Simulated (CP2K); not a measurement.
# Inner-shell spectrum of propanal, part 2 of 2

Wanted: line positions and strengths at the O K edge of propanal.

CP2K 2026.2; core excitations of propanal by linear-response TDDFT with core-valence separation.

So far. Step 2 (Relaxing the start structure): The optimisation converged. Bond lengths (Å): C1–C2 1.536, C2–C3 1.509, C3–O4 1.221, C–H 1.097 to 1.122. Step 4 (GW2X correction, O K edge): Against PBEh(45%) in aug-cc-pVDZ, the leading line moves by +5.02 eV, to 531.42 eV.

## (5) Another functional, O K edge

Level of this step: core excitations by linear-response TDDFT with core-valence separation, all-electron GAPW, PBEh(60%) (CP2K).

Changed: functional from PBEh(45%) to PBEh(60%).

File run.inp:

```
&GLOBAL
  PROJECT mol
  RUN_TYPE ENERGY
  PRINT_LEVEL LOW
  PREFERRED_DIAG_LIBRARY SCALAPACK
&END GLOBAL
&FORCE_EVAL
  &DFT
    BASIS_SET_FILE_NAME EMSL_BASIS_SETS
    POTENTIAL_FILE_NAME POTENTIAL
    AUTO_BASIS RI_XAS MEDIUM
    CHARGE 0
    &MGRID
      CUTOFF 300
      REL_CUTOFF 50
      NGRIDS 5
    &END MGRID
    &QS
      METHOD GAPW
    &END QS
    &POISSON
      PERIODIC NONE
      PSOLVER WAVELET
    &END POISSON
    &SCF
      SCF_GUESS ATOMIC
      EPS_SCF 1.0E-07
      MAX_SCF 60
    &END SCF
    &XC
      &XC_FUNCTIONAL
        &HYB_GGA_XC_PBEH
          _BETA 0.60
        &END HYB_GGA_XC_PBEH
      &END XC_FUNCTIONAL
      &HF
        FRACTION 0.6
        &MEMORY
          MAX_MEMORY 3600
        &END MEMORY
      &END HF
    &END XC
    &XAS_TDP
      &DONOR_STATES
        DEFINE_EXCITED BY_INDEX
        ATOM_LIST 4
        STATE_TYPES 1s
        N_SEARCH 4
        LOCALIZE
      &END DONOR_STATES
      TAMM_DANCOFF T
      N_EXCITED 30
      GRID O 150 200
      &KERNEL
        RI_REGION 3
        &XC_FUNCTIONAL
          &HYB_GGA_XC_PBEH
            _BETA 0.60
          &END HYB_GGA_XC_PBEH
        &END XC_FUNCTIONAL
        &EXACT_EXCHANGE
          FRACTION 0.6
        &END EXACT_EXCHANGE
      &END KERNEL
    &END XAS_TDP
    &LOCALIZE
    &END LOCALIZE
  &END DFT
  &SUBSYS
    &CELL
      ABC 13 13 13
      PERIODIC NONE
    &END CELL
    &TOPOLOGY
      &CENTER_COORDINATES
      &END CENTER_COORDINATES
    &END TOPOLOGY
    &COORD
      C    -1.115655   -0.251006   -0.245637
      C     0.113425    0.594362    0.121950
      C     1.367419   -0.242077    0.180696
      O     2.391874   -0.022064   -0.446217
      H    -1.268968   -1.069976    0.471642
      H    -2.022304    0.367201   -0.243550
      H    -1.008536   -0.692077   -1.245501
      H     0.269293    1.422193   -0.581399
      H    -0.033359    1.026088    1.127933
      H     1.306810   -1.132644    0.860083
    &END COORD
    &KIND C
      BASIS_SET aug-cc-pVDZ
      POTENTIAL ALL
    &END KIND
    &KIND O
      BASIS_SET aug-cc-pVDZ
      POTENTIAL ALL
    &END KIND
    &KIND H
      BASIS_SET aug-cc-pVDZ
      POTENTIAL ALL
    &END KIND
  &END SUBSYS
&END FORCE_EVAL
```

Command:

```bash
OMP_NUM_THREADS=2 cp2k.psmp -i run.inp -o run.out
```

Numbers of over 12 decimals in the logs are rounded to 6 here.

Log:

```text
 [... SCF ...]
 Total energy:                                              -192.972189
 [...]
  # Start of calculations for donor state of type 1s for atom   4 of kind O
    The following localized MO(s) have been associated with the donor state(s)
    based on the overlap with the components of a minimal STO basis:
                                             Spin   MO index     overlap(sum)
                                                1          1          0.99673
    The next best overlap for spin 1 is 0.00000 for MO with index    1
    Mulliken population analysis retricted to the associated MO(s) yields:
                                                  Spin  MO index     charge
                                                     1         1      0.997
    Calculations done:
    First singlet XAS excitation energy (eV):                531.960143
  !===========================================================================!
  !     End of TDDFPT driven X-rays absorption spectroscopy calculations      !
  !===========================================================================!
 ENERGY| Total FORCE_EVAL ( QS ) energy [hartree]           -192.972189
```

It took 61 s on 2 threads of Arm Neoverse V1, shared host; peak memory 1.4 GiB.

Against PBEh(45%) in aug-cc-pVDZ, the leading line moves by +5.56 eV, to 531.96 eV; the strength of O4's goes from 0.0464 to 0.0516. The next line of O4 over the strength cut lies 7.33 eV higher, against 6.70.

## (6) Another basis, O K edge

Changed: basis from aug-cc-pVDZ to 6-311G**.

File run.inp:

```
&GLOBAL
  PROJECT mol
  RUN_TYPE ENERGY
  PRINT_LEVEL LOW
  PREFERRED_DIAG_LIBRARY SCALAPACK
&END GLOBAL
&FORCE_EVAL
  &DFT
    BASIS_SET_FILE_NAME EMSL_BASIS_SETS
    POTENTIAL_FILE_NAME POTENTIAL
    AUTO_BASIS RI_XAS MEDIUM
    CHARGE 0
    &MGRID
      CUTOFF 300
      REL_CUTOFF 50
      NGRIDS 5
    &END MGRID
    &QS
      METHOD GAPW
    &END QS
    &POISSON
      PERIODIC NONE
      PSOLVER WAVELET
    &END POISSON
    &SCF
      SCF_GUESS ATOMIC
      EPS_SCF 1.0E-07
      MAX_SCF 60
    &END SCF
    &XC
      &XC_FUNCTIONAL
        &HYB_GGA_XC_PBEH
          _BETA 0.45
        &END HYB_GGA_XC_PBEH
      &END XC_FUNCTIONAL
      &HF
        FRACTION 0.45
        &MEMORY
          MAX_MEMORY 3600
        &END MEMORY
      &END HF
    &END XC
    &XAS_TDP
      &DONOR_STATES
        DEFINE_EXCITED BY_INDEX
        ATOM_LIST 4
        STATE_TYPES 1s
        N_SEARCH 4
        LOCALIZE
      &END DONOR_STATES
      TAMM_DANCOFF T
      N_EXCITED 30
      GRID O 150 200
      &KERNEL
        RI_REGION 3
        &XC_FUNCTIONAL
          &HYB_GGA_XC_PBEH
            _BETA 0.45
          &END HYB_GGA_XC_PBEH
        &END XC_FUNCTIONAL
        &EXACT_EXCHANGE
          FRACTION 0.45
        &END EXACT_EXCHANGE
      &END KERNEL
    &END XAS_TDP
    &LOCALIZE
    &END LOCALIZE
  &END DFT
  &SUBSYS
    &CELL
      ABC 13 13 13
      PERIODIC NONE
    &END CELL
    &TOPOLOGY
      &CENTER_COORDINATES
      &END CENTER_COORDINATES
    &END TOPOLOGY
    &COORD
      C    -1.115655   -0.251006   -0.245637
      C     0.113425    0.594362    0.121950
      C     1.367419   -0.242077    0.180696
      O     2.391874   -0.022064   -0.446217
      H    -1.268968   -1.069976    0.471642
      H    -2.022304    0.367201   -0.243550
      H    -1.008536   -0.692077   -1.245501
      H     0.269293    1.422193   -0.581399
      H    -0.033359    1.026088    1.127933
      H     1.306810   -1.132644    0.860083
    &END COORD
    &KIND C
      BASIS_SET 6-311G**
      POTENTIAL ALL
    &END KIND
    &KIND O
      BASIS_SET 6-311G**
      POTENTIAL ALL
    &END KIND
    &KIND H
      BASIS_SET 6-311G**
      POTENTIAL ALL
    &END KIND
  &END SUBSYS
&END FORCE_EVAL
```

Log:

```text
 [... SCF ...]
 Total energy:                                              -192.979473
 [...]
  # Start of calculations for donor state of type 1s for atom   4 of kind O
    The following localized MO(s) have been associated with the donor state(s)
    based on the overlap with the components of a minimal STO basis:
                                             Spin   MO index     overlap(sum)
                                                1          1          0.99923
    The next best overlap for spin 1 is 0.00000 for MO with index    1
    Mulliken population analysis retricted to the associated MO(s) yields:
                                                  Spin  MO index     charge
                                                     1         1      1.000
    Calculations done:
    First singlet XAS excitation energy (eV):                525.727388
  !===========================================================================!
  !     End of TDDFPT driven X-rays absorption spectroscopy calculations      !
  !===========================================================================!
 ENERGY| Total FORCE_EVAL ( QS ) energy [hartree]           -192.979473
```

Run time: 39 s. Hardware: 2 threads; peak memory 1.2 GiB.

Against PBEh(45%) in aug-cc-pVDZ, the leading line moves by -0.67 eV, to 525.73 eV; the strength of O4's goes from 0.0464 to 0.0489. The next line of O4 over the strength cut lies 6.60 eV higher, against 6.70.

```csv
atom,energy (eV),states,"strength, one atom"
O4 (bonded to C),525.73,1,0.0489
,532.33,1,0.0033
,533.60,1,0.0052
,534.03,1,0.0062
```

## (7) The O K edge level by level

```csv
level,exact exchange (%),O4 (eV)
PBEh(45%),45,526.40
PBEh(60%),60,531.96
PBEh(45%) + GW2X,45,531.42
```

Leading lines.

## (8) Results

```
O 1s ionisation energy, PBEh(45%) + GW2X  : O4 538.14 eV
O K edge, leading lines, PBEh(45%) + GW2X : O4 531.42 eV
```

What this shows: At the O K edge the leading line of O4 moves from 526.4 eV (PBEh(45%)) to 532.0 eV (PBEh(60%)); with GW2X it lies at 531.4 eV (PBEh(45%)). Lines are vertical, at one geometry, with no vibrational structure. GW2X ionisation energies and lines can be off by 1 to 2 eV either way, and a good line position may hide errors that cancel. These values hold no scalar relativity, about 0.4 eV for O 1s. Rydberg lines, and the discretised continuum above threshold, depend on the basis and the box.

[Banner, clock and machine lines of the logs are left out without a mark of their own.]

[Logs are printed without paths, hosts, clocks, repeated set-up lines and the standing remarks that a program may print on its own settings, such as how far it seeks lower states.]

[Hosts, paths, dates, database ids (printed as entryN), source tags and the programs' standing remarks are cut or masked in the printed files.]
